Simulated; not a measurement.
## Simulated STM of Fe monolayer on Ag(111), started antiferromagnetic: cost of one run

Plane-wave DFT, PBE, built-in PAW; Tersoff-Hamann images. The cell holds 10 atoms.

Contents of input.yaml:

```yaml
crystal:
  lattice:
    - [5.7841334701, 0.0, 0.0]
    - [1.4460333675, 2.504603262, 0.0]
    - [0.0, 0.0, 26.3184253813]
  atoms:
    - { symbol: Ag, position: [0.33333333, 0.66666667, 0.3229676501] }
    - { symbol: Ag, position: [0.83333333, 0.66666667, 0.3229676501] }
    - { symbol: Ag, position: [0.0, 0.0, 0.4126904419] }
    - { symbol: Ag, position: [0.5, 0.0, 0.4126904419] }
    - { symbol: Ag, position: [0.1656219178, 0.335622731, 0.50459947] }
    - { symbol: Ag, position: [0.6656219216, 0.3356227285, 0.504599472] }
    - { symbol: Ag, position: [0.3299941414, 0.6721328528, 0.5969232757] }
    - { symbol: Ag, position: [0.8299941454, 0.6721328452, 0.5969232806] }
    - { symbol: Fe, position: [-0.0174030398, 0.0200468517, 0.681006293], spin: 3.0 }
    - { symbol: Fe, position: [0.4825969369, 0.0200469025, 0.6810063088], spin: -3.0 }
magnetization:
  spin_polarized: true
kpoints:
  mp_grid: { grid: [3, 6, 1] }
hamiltonian:
  xc: pbe
scf:
  occupations: { method: fermi_dirac, width: 0.05 }
  convergence: { dr2_threshold: 1.0e-09 }
  n_extra_bands: 22
efield:
  axis: 3
  dipole_correction: true
  ramp_position: 0.97
  ramp_width: 0.06
output:
  band_densities: [{ e_range: [-0.4, 0] }, { e_range: [0, 0.4] }]
  write_potential: true
  write_density: true
  volumetric_format: npy
```

Started as:

```sh
$ dft run input.yaml --threads 4 --pin off --max-ram 12288MiB --backend cpu --events-out ev --progress --plain --runs-dir out
```

The cutoff in use is 420 eV. For reference, a run of the same kind (10 atoms, 146 k-points, 114 bands, 7,467 plane waves and two spins; 39 SCF cycles) took 32 min and 11 GiB on the same hardware.

In doubt: warnings of the run leave room for a lower electronic state, so energies may not be the lowest and differences between runs may mislead.

**Question.** How long does this run take on 4 threads of Arm Neoverse V1, shared host, and how much memory does it need?

A cutoff of 420 eV is a sphere of radius 10.5 Å⁻¹, so a cell of 381 Å³ holds about V·G³/6π² = 7,451 plane waves. Symmetry cuts the 3×6×1 mesh from 18 to 10 points. The run has 10 k-points, 114 bands, 7,467 plane waves and two spins. Taking the work of a cycle as k-points × spins × bands × plane waves, that is 0.068 times the reference, or 2.2 min at the reference's 39 cycles. The run needed 21 SCF cycles, which makes it about 71 s. One copy of the wavefunctions takes 0.25 GiB at 16 bytes a coefficient, against 3.7 GiB in the reference; grids, projectors and work arrays come on top. Measured: about 66 s, with a peak of 1.7 GiB. The estimate holds within 25 %.

[Logs are printed without paths, hosts, clocks, repeated set-up lines and the standing remarks that a program may print on its own settings, such as how far it seeks lower states.]

[Hosts, paths, dates, database ids (printed as entryN), source tags and the programs' standing remarks are cut or masked in the printed files.]
